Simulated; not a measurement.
# IrCl3 monolayer in a perpendicular field, part 2 of 2

What dipole does a perpendicular field induce in the IrCl3 monolayer, and does the gap follow? A positive field points along +c.

Plane-wave DFT, PBE-D3(BJ), built-in PAW.

So far, gap on the k-mesh (eV): step 2 (relaxation) 2.08.

### Step 3. Single point, field 0, start network

A sawtooth potential applies the field, turning back in the middle of the vacuum. With the dipole correction the typed value is the field outside the slab. The induced dipole is small, so the SCF threshold is tight.

The cell differs from the one that the last finished run ended in (c 36.449 → 20.598 Å).

Input file input.yaml:

```yaml
crystal:
  lattice:
    - [6.0647378702, 0.0, 0.0]
    - [-3.0323689351, 5.2522170629, 0.0]
    - [0.0, 0.0, 20.5983155231]
  atoms:
    - { symbol: Cl, position: [0.6488078937, 0.0, 0.4369289319] }
    - { symbol: Cl, position: [0.0, 0.6488078937, 0.4369289319] }
    - { symbol: Cl, position: [0.3511921063, 0.3511921063, 0.4369289319] }
    - { symbol: Ir, position: [0.3333333333, 0.6666666667, 0.5] }
    - { symbol: Ir, position: [0.6666666667, 0.3333333333, 0.5] }
    - { symbol: Cl, position: [0.3511921063, 0.0, 0.5630710681] }
    - { symbol: Cl, position: [0.0, 0.3511921063, 0.5630710681] }
    - { symbol: Cl, position: [0.6488078937, 0.6488078937, 0.5630710681] }
kpoints:
  mp_grid: { grid: [12, 12, 1] }
  band_path:
    path: [[0, 0, 0], [0.5, 0, 0], [0.33333333, 0.33333333, 0], [0, 0, 0]]
    npoints: 16
hamiltonian:
  xc: pbe
  dispersion: d3bj
scf:
  occupations: { method: fermi_dirac, width: 0.02585 }
  convergence: { dr2_threshold: 1.0e-10 }
efield:
  axis: 3
  dipole_correction: true
  ramp_position: 0.97
  ramp_width: 0.06
  amplitude: 0
output:
  dos: { projected: true, e_range: [-6, 5] }
  write_potential: true
  write_density: true
  volumetric_format: npy
  elf: true
```

The run is started by

```
$ dft run input.yaml --threads 2 --pin off --max-ram 3072MiB --backend cpu --events-out ev --progress --plain --runs-dir out
```

Numbers of over 12 decimals in the logs are rounded to 6 here.

Log:

```text
[...]
Crystal: 8 atoms, lattice volume = 656.125 Å³
Basis set: ecut = 420 eV, 12771 PW (Γ)
Bands: 46, of which v1, the nominal top of the filled ones, is band 38 counted from 1 (37 counted from 0)
Symmetry: 6 space group operations
k-points: 19 of 144 (time reversal used)
[...]
SCF iter   1: F=—  HF=-30353.053512 eV  |F-HF|=—  |Δ(HF+E_count)|=         —  Δρ=8.86e-4  dr2=5.68e-3  ethr=1.77e-3  p=0.000 e·Å  D=1.21e-14 V/Å  ΔV_dip=-0.00 eV  dr2_dipole=4.69e-12  V_vac-E_F(+/−)=5.24/5.24 eV  ⟨swp⟩=10.5  Hψ=4158  notcnv=0
efield: sawtooth ramp at fractional position 0.9700 (set: `efield.ramp_position`, or a place that a band, a saddle search or an elastic batch's reference lends), width 0.0600; the density the first Hamiltonian is built on has a dipole p = 0.000 e·Å; the dipole correction subtracts the counter field D = 1.21e-14 V/Å, which shifts the + side's vacuum level by -0.00 eV against the − side's; the planar-averaged density in the ramp window peaks in size at 6.3e-6 e/Å³
[...]
SCF iter   2: F=—  HF=-30353.060430 eV  |F-HF|=—  |Δ(HF+E_count)|=   6.92e-3  Δρ=5.24e-4  dr2=1.58e-3  ethr=7.48e-6  p=0.000 e·Å  D=9.18e-7 V/Å  ΔV_dip=-0.00 eV  dr2_dipole=5.66e-13  V_vac-E_F(+/−)=5.17/5.17 eV  ⟨swp⟩=2.8  Hψ=2040  notcnv=0  defer=76
[...]
SCF iter  10: F=-30353.062956 eV  HF=-30353.062956 eV  |F-HF|=7.28e-12  |Δ(HF+E_count)|=  1.27e-10  Δρ=4.18e-8  dr2=9.23e-12  ethr=1.00e-12  p=-0.000 e·Å  D=-9.00e-8 V/Å  ΔV_dip=0.00 eV  dr2_dipole=8.71e-13  V_vac-E_F(+/−)=5.11/5.11 eV  ⟨swp⟩=13.1  Hψ=3135  notcnv=0
SCF 1 converged in 10 iterations: F = -30353.062956 eV  dr2 = 9.23e-12
[...]
NSCF: frozen V_eff on 49 k-points
efield: sawtooth ramp at fractional position 0.9700 (kept from the solve that this one continues, or follows in the run), width 0.0600; the density the first Hamiltonian is built on has a dipole p = -0.000 e·Å; the dipole correction subtracts the counter field D = -9.00e-8 V/Å, which shifts the + side's vacuum level by +0.00 eV against the − side's; the planar-averaged density in the ramp window peaks in size at 1.4e-6 e/Å³
WARN: The output density's exchange-correlation potential varies sharply where the density is thin. Do not read a vacuum level from v_tot or v_xc, or from such a field of the output density. On a cell that repeats whose density bears no net charge and no dipole along the vacuum's axis use v_es (v_loc + v_h of the components); under efield.dipole_correction with no amplitude use v_es + v_field, which holds any externa [...]
SCF converged after 10 iterations
Free energy (F): -30353.062956 eV
[...]
Internal energy: -30353.062956 eV  (E = F + TS)
E sigma→0 (E₀):  -30353.062956 eV
Fermi energy:    -1.765624 eV
Dipole field:    D = 0.000001 V/Å  (p = 0.000002 e·Å, saw-weighted, corrected)
Work function:   Φ+ = 5.1113 eV   Φ− = 5.1113 eV
Levels:          The Fermi level and band energies are counted from a zero that moves with the ramp; work functions are not
[...]
--- Band table (eV; the first three rows and the last of 19) ---
  k-point 0: bands = [... 34 lower, -3.4614, -3.1833, -2.9088, -2.9088, -0.6116, -0.6116, -0.3618, -0.3618, ... 4 higher]
  k-point 1: bands = [... 34 lower, -3.4298, -3.1600, -2.9163, -2.9088, -0.6167, -0.6095, -0.4015, -0.3657, ... 4 higher]
  k-point 2: bands = [... 34 lower, -3.3676, -3.0890, -2.9331, -2.9024, -0.6285, -0.6078, -0.4880, -0.3796, ... 4 higher]
  k-point 18: bands = [... 34 lower, -3.3950, -3.0911, -2.8630, -2.8630, -0.6753, -0.5759, -0.5759, -0.3505, ... 4 higher]
```

The job ended after 66 s (2 threads of Arm Neoverse V1, shared host; peak memory 1.3 GiB; 2.2 min of CPU time).

This step gave:

* gap on the k-mesh: 2.075 eV
* dipole along the normal: 2.19e-6 e·Å
* gap along the path: 2.072 eV
* smallest direct gap along the path: 2.081 eV
* ionisation energy, upper face: 6.140 eV
* electron affinity, upper face: 4.068 eV
* gap, the smaller of path and mesh: 2.072 eV

Running mean over a fixed 2.7 Å (it still follows the layers) of the planar mean; the ramp of the sawtooth is left out. Table of electron's electrostatic potential energy less the Fermi level by z:

| z (Å) | electron's electrostatic potential energy less the Fermi level (eV) |
| --- | --- |
| 3.0 | 5.11 |
| 3.5 | 5.11 |
| 4.0 | 5.11 |
| 4.5 | 5.11 |
| 5.0 | 5.11 |
| 5.5 | 5.11 |
| 6.0 | 5.09 |
| 6.5 | 5.01 |
| 7.0 | 4.57 |
| 7.5 | 2.95 |
| 8.0 | 0.717 |
| 8.5 | -1.34 |
| 9.0 | -3.60 |
| 9.5 | -5.61 |
| 10.0 | -6.65 |
| 10.5 | -6.73 |
| 11.0 | -5.91 |
| 11.5 | -4.04 |
| 12.0 | -1.76 |
| 12.5 | 0.303 |
| 13.0 | 2.52 |
| 13.5 | 4.34 |
| 14.0 | 4.97 |
| 14.5 | 5.08 |
| 15.0 | 5.11 |
| 15.5 | 5.11 |
| 16.0 | 5.11 |
| 16.5 | 5.11 |
| 17.0 | 5.11 |
| 17.5 | 5.11 |

The density of states has structure finer than the step of the table below, so its rows give means over 0.25 eV, whole bins alone (the curve runs from -6 to 3.04 eV). Peaks (eV: height): -5.640: 25.0, -1.700: 42.3, -1.090: 59.6, 1.060: 64.8, 1.140: 50.0, 1.250: 24.1, 1.330: 24.9.

Density of states against energy, zero at the Fermi level of the run, which the smearing sets inside the gap; means over each step:

energy (eV), density of states (states/eV a cell) and a bar:
```
    -5.75       10.1 ################
    -5.50        5.9 #########
    -5.25        3.9 ######
    -5.00        8.0 #############
    -4.75        6.1 ##########
    -4.50        4.5 #######
    -4.25        7.4 ############
    -4.00        9.8 ################
    -3.75        7.9 #############
    -3.50       10.1 ################
    -3.25        9.9 ################
    -3.00        4.2 #######
    -2.75        0.0 
    -2.50        0.0 
    -2.25        1.7 ###
    -2.00        5.8 #########
    -1.75       11.8 ###################
    -1.50        6.0 #########
    -1.25        7.9 #############
    -1.00       11.6 ##################
    -0.75        0.0 
    -0.50        0.0 
    -0.25        0.0 
     0.00        0.0 
     0.25        0.0 
     0.50        0.0 
     0.75        0.0 
     1.00       11.0 #################
     1.25       18.9 ##############################
     1.50        2.0 ###
     1.75        0.0
```

Projected DOS per atom over height of the atomic layer and energy from the Fermi level. Layers: Cl3 Ir2 Cl3 from below.

Ten even steps from '0' (0.0 states/eV) to '9' (4.9 states/eV), each cell a mean:
```
000
000
000
000
292
000
000
000
000
000
191
161
040
000
000
303
212
212
111
111
111
212
```
Columns: height of the atomic layer (Å) from 9 to 11.6; rows upwards: energy from the Fermi level (eV) from -5.96 to 3.04.

The electronic bands at the labelled points (eV, zero at the Fermi level of the run, which the smearing sets inside the gap):

| point | band 35 | band 36 | band 37 | band 38 | band 39 | band 40 | band 41 | band 42 |
| --- | --- | --- | --- | --- | --- | --- | --- | --- |
| Γ | -1.70 | -1.42 | -1.14 | -1.14 | 1.15 | 1.15 | 1.40 | 1.40 |
| halfway | -1.57 | -1.25 | -1.17 | -1.11 | 1.13 | 1.14 | 1.22 | 1.36 |
| M | -1.64 | -1.24 | -1.07 | -1.03 | 1.05 | 1.14 | 1.27 | 1.28 |
| halfway | -1.65 | -1.26 | -1.08 | -1.08 | 1.07 | 1.15 | 1.25 | 1.35 |
| K | -1.63 | -1.33 | -1.10 | -1.10 | 1.09 | 1.19 | 1.19 | 1.42 |
| halfway | -1.55 | -1.23 | -1.16 | -1.12 | 1.06 | 1.19 | 1.22 | 1.35 |
| Γ | -1.70 | -1.42 | -1.14 | -1.14 | 1.15 | 1.15 | 1.40 | 1.40 |

ELF in the ca plane at fractional y = 0.333, with atoms of Cl and Ir within 0.2 Å of it. It is the smooth field of the valence electrons, not physical close to the nuclei.

Ten even steps from '0' (0.00) to '9' (0.90), each cell a mean:
```
00000000000000000000000148857998520000000000
00000000000000000000011236999986310000000000
00000000000000000000123532577653100000000000
00000000000000000000135763232210000000000000
00000000000000000001257657531000000000000000
00000000000000000001257657631000000000000000
00000000000000000012233577421000000000000000
00000000000000002456763355210000000000000000
00000000000000025799897422100000000000000000
00000000000000136998678620000000000000000000
00000000000000137998569620000000000000000000
00000000000000025899899610000000000000000000
00000000000000013678997311344320000000000000
00000000000000000235552115888763100000000000
00000000000000000000000038989986310000000000
00000000000000000000000158857998520000000000
```
Columns run along c (16.0 Å, from fractional 0.08 to 0.86 of the cell), rows up along a (6.1 Å). Atoms in or near the plane, at fractional coordinates: Cl at (0.44, 0.35), Ir at (0.50, 0.67), Cl at (0.56, 0.00).

Valence density in the ca plane at fractional y = 0.333, with atoms of Cl and Ir within 0.2 Å of it. It is the smooth field of the valence electrons, not physical close to the nuclei.

Ten steps, logarithmic in the rise over the least value, from '0' (0.0 e/Å³) to '9' (8.6 e/Å³), each cell a mean:
```
00000000000000000000011135656641000000000000
00000000000000000000112234566431000000000000
00000000000000000001124554444310000000000000
00000000000000000001246887532100000000000000
00000000000000000001258999631000000000000000
00000000000000000001258999631000000000000000
00000000000000000011246897531000000000000000
00000000000000000123444565321000000000000000
00000000000000000245665432211000000000000000
00000000000000001356565321110000000000000000
00000000000000001356466321000000000000000000
00000000000000000246665311100000000000000000
00000000000000000134543211222100000000000000
00000000000000000012222123444310000000000000
00000000000000000000111124666531000000000000
00000000000000000000000135645641000000000000
```
Columns run along c (16.0 Å, from fractional 0.08 to 0.86 of the cell), rows up along a (6.1 Å). Atoms in or near the plane, at fractional coordinates: Cl at (0.44, 0.35), Ir at (0.50, 0.67), Cl at (0.56, 0.00).

Electrostatic potential energy in the ca plane at fractional y = 0.333, with atoms of Cl and Ir within 0.2 Å of it. With pseudopotentials it is smooth inside the atoms' cores, unlike the true potential.

Ten even steps from '0' (-47 eV) to '9' (3 eV), each cell a mean:
```
99999999999999999999999986100389999999999999
99999999999999999999999887423699999999999999
99999999999999999999997656778999999999999999
99999999999999999999973001689999999999999999
99999999999999999999960000389999999999999999
99999999999999999999860000389999999999999999
99999999999999999999972001689999999999999999
99999999999999999998876546899999999999999999
99999999999999999985347888999999999999999999
99999999999999999961004899999999999999999999
99999999999999999950003899999999999999999999
99999999999999999972016899999999999999999999
99999999999999999987678999999999999999999999
99999999999999999999999999877899999999999999
99999999999999999999999997311589999999999999
99999999999999999999999996000389999999999999
```
Columns run along c (16.0 Å, from fractional 0.08 to 0.86 of the cell; values clipped at the 3rd and 97th percentile), rows up along a (6.1 Å). Atoms in or near the plane, at fractional coordinates: Cl at (0.44, 0.35), Ir at (0.50, 0.67), Cl at (0.56, 0.00).

The gap is 2.07 eV, with the valence edge 6.14 eV and the conduction edge 4.07 eV under the upper vacuum level. Spin-orbit coupling, left out in this run, matters for the bands of elements this heavy.

### Step 4. Atoms held, field 0.1 V/Å

input.yaml, as its differences from that of step 3:

```diff
@@ -28,7 +28,6 @@
   dipole_correction: true
-  ramp_position: 0.97
-  ramp_width: 0.06
-  amplitude: 0
+  ramp_position: 0.9379
+  ramp_width: 0.1243
+  amplitude: 0.1
 output:
-  dos: { projected: true, e_range: [-6, 5] }
   write_potential: true
@@ -36,2 +35 @@
   volumetric_format: npy
-  elf: true
```

Log:

```text
[...]
Crystal: 8 atoms, lattice volume = 656.125 Å³
Basis set: ecut = 420 eV, 12771 PW (Γ)
Bands: 46, of which v1, the nominal top of the filled ones, is band 38 counted from 1 (37 counted from 0)
Symmetry: 6 space group operations
k-points: 19 of 144 (time reversal used)
[...]
k-point 0: bands = [... 34 lower, -3.4618, -3.1837, -2.9091, -2.9091, -0.6121, -0.6121, -0.3622, -0.3622, ... 4 higher]
  k-point 1: bands = [... 34 lower, -3.4303, -3.1603, -2.9167, -2.9091, -0.6172, -0.6100, -0.4019, -0.3661, ... 4 higher]
  k-point 2: bands = [... 34 lower, -3.3681, -3.0893, -2.9335, -2.9028, -0.6290, -0.6083, -0.4884, -0.3800, ... 4 higher]
  k-point 18: bands = [... 34 lower, -3.3954, -3.0915, -2.8633, -2.8633, -0.6758, -0.5764, -0.5764, -0.3509, ... 4 higher]
[key lines of the parts left out:]
SCF converged after 11 iterations
Free energy (F): -30353.066517 eV
Fermi energy:    -1.766034 eV
Dipole field:    D = 0.019644 V/Å  (p = 0.071229 e·Å, saw-weighted, corrected)
```

The job ended after 66 s (2 threads; peak memory 1.1 GiB; 2.2 min of CPU time).

The dipole is 0.0712 e·Å, and the gap 2.072 eV.

### Step 5. Single point, field -0.1 V/Å

input.yaml, as its differences from that of step 4:

```diff
@@ -30,3 +30,3 @@
   ramp_width: 0.1243
-  amplitude: 0.1
+  amplitude: -0.1
 output:
```

Log:

```text
[...]
Crystal: 8 atoms, lattice volume = 656.125 Å³
Basis set: ecut = 420 eV, 12771 PW (Γ)
Bands: 46, of which v1, the nominal top of the filled ones, is band 38 counted from 1 (37 counted from 0)
Symmetry: 6 space group operations
k-points: 19 of 144 (time reversal used)
[...]
k-point 0: bands = [... 34 lower, -3.4616, -3.1835, -2.9090, -2.9090, -0.6119, -0.6119, -0.3621, -0.3621, ... 4 higher]
  k-point 1: bands = [... 34 lower, -3.4301, -3.1602, -2.9165, -2.9089, -0.6170, -0.6098, -0.4017, -0.3660, ... 4 higher]
  k-point 2: bands = [... 34 lower, -3.3679, -3.0891, -2.9333, -2.9026, -0.6288, -0.6081, -0.4882, -0.3799, ... 4 higher]
  k-point 18: bands = [... 34 lower, -3.3953, -3.0913, -2.8631, -2.8631, -0.6756, -0.5762, -0.5762, -0.3507, ... 4 higher]
[key lines of the parts left out:]
SCF converged after 11 iterations
Free energy (F): -30353.066517 eV
Fermi energy:    -1.765869 eV
Dipole field:    D = -0.019644 V/Å  (p = -0.071229 e·Å, saw-weighted, corrected)
```

Run time: 67 s. Hardware: 2 threads; peak memory 1.1 GiB; 2.2 min of CPU time.

The dipole is -0.0712 e·Å, and the gap 2.072 eV.

### Step 6. Response, atoms held

This step: plane-wave DFT, PBE-D3(BJ), built-in PAW; response to a field along the normal, atoms held.

The dipoles give the slope, and the difference of two potentials shows where the field is screened.

This step gave:

```
equivalent conductor thickness p/(ε₀AE) : 4.046 Å
distance between the outer atoms        : 2.598 Å
```

The dipole of the cell by applied field:

```csv
applied field (V/Å),dipole of the cell (e·Å)
-0.1000,-0.0712
0.0000,2.2e-6
0.1000,0.0712
```

Local field over the applied field, running mean. From the potentials at -0.1 and 0.1 V/Å; running mean over 2.5 Å. Table of local field over applied field by z:

z (Å), local field over applied field and a bar from the least value:
```
     4.01      1.000 ##############################
     4.29      1.000 ##############################
     4.72      0.999 ##############################
     5.01      0.998 ##############################
     5.44      0.995 ##############################
     5.72      0.991 ##############################
     6.01      0.983 #############################
     6.44      0.956 #############################
     6.72      0.922 ###########################
     7.01      0.869 ##########################
     7.44      0.755 ######################
     7.72      0.664 ###################
     8.15      0.515 ##############
     8.44      0.417 ##########
     8.73      0.329 #######
     9.15      0.224 ####
     9.44      0.174 ##
     9.73      0.140 #
    10.16      0.112 
    10.44      0.112 
    10.87      0.140 #
    11.16      0.174 ##
    11.44      0.224 ####
    11.87      0.329 #######
    12.16      0.417 ##########
    12.44      0.515 ##############
    12.87      0.664 ###################
    13.16      0.755 ######################
    13.59      0.869 ##########################
    13.88      0.922 ###########################
    14.16      0.956 #############################
    14.59      0.983 #############################
    14.88      0.991 ##############################
    15.16      0.995 ##############################
    15.59      0.998 ##############################
    15.88      0.999 ##############################
    16.31      1.000 ##############################
    16.59      1.000 ##############################
```

Electrons, planar mean, per unit field. Induced electron density against z:

z (Å), induced electron density (e/Å³ per V/Å) and a bar from the least value:
```
     4.01    0.00000 ###############
     4.29    0.00000 ###############
     4.72    0.00000 ###############
     5.01    0.00001 ###############
     5.44    0.00002 ###############
     5.72    0.00004 ###############
     6.01    0.00007 ###############
     6.44    0.00020 ################
     6.72    0.00037 #################
     7.01    0.00068 ##################
     7.44    0.00158 ######################
     7.72    0.00250 ##########################
     8.15    0.00350 ##############################
     8.44    0.00279 ###########################
     8.73    0.00193 #######################
     9.15    0.00108 ####################
     9.44    0.00003 ###############
     9.73   -0.00098 ###########
    10.16   -0.00008 ###############
    10.44    0.00008 ###############
    10.87    0.00098 ###################
    11.16   -0.00003 ###############
    11.44   -0.00108 ##########
    11.87   -0.00193 #######
    12.16   -0.00279 ###
    12.44   -0.00350 
    12.87   -0.00250 ####
    13.16   -0.00158 ########
    13.59   -0.00068 ############
    13.88   -0.00037 #############
    14.16   -0.00020 ##############
    14.59   -0.00007 ###############
    14.88   -0.00004 ###############
    15.16   -0.00002 ###############
    15.59   -0.00001 ###############
    15.88    0.00000 ###############
    16.31    0.00000 ###############
    16.59    0.00000 ###############
```

The smaller of the gaps on the path and on the k-mesh, counted as 0 under 0.03 eV. The gap stays at 2.07 eV for applied field from -0.1 to 0.1 V/Å.

By hand: between -0.1 and 0.1 V/Å the dipole changes by 0.1425 e·Å, a slope of 0.7123 e·Å²/V. A perfect conductor of thickness t has p = ε₀AEt, so t = 180.95 × 0.7123 / 31.853 = 4.05 Å (e/ε₀ = 180.95 V·Å, A in Å²).

The induced dipole is that of a conductor 4.05 Å thick.

### Step 7. What came out

```
gap without field                          : 2.07 eV
ionisation energy, upper face              : 6.14 eV
electron affinity, upper face              : 4.07 eV
equivalent conductor thickness, atoms held : 4.05 Å
```

The induced dipole equals that of a perfect conductor 4.05 Å thick, while the outer atoms lie 2.60 Å apart; an out-of-plane ε follows only once a thickness t is chosen, by 1 − 1/ε = 4.05 Å / t. The gap stays within 0.01 eV of 2.07 eV over the fields run, up to 0.1 V/Å in size. Semilocal functionals give gaps that are too small, and excitons are not included. Spin-orbit coupling is left out, which matters for the bands of elements this heavy.

[Logs are printed without paths, hosts, clocks, repeated set-up lines and the standing remarks that a program may print on its own settings, such as how far it seeks lower states.]

[Hosts, paths, dates, database ids (printed as entryN), source tags and the programs' standing remarks are cut or masked in the printed files.]

[Maps of the electrostatic potential energy from the program leave out the sawtooth potential of an applied field or a dipole correction, so their vacuum need not be flat; planar profiles and work functions include it.]

[The density of states shown here was stored with 400 of the rows of the run's finer table, so its peaks can read low, often by over a quarter, or be missed, and its means over a window can be off by a tenth or more.]
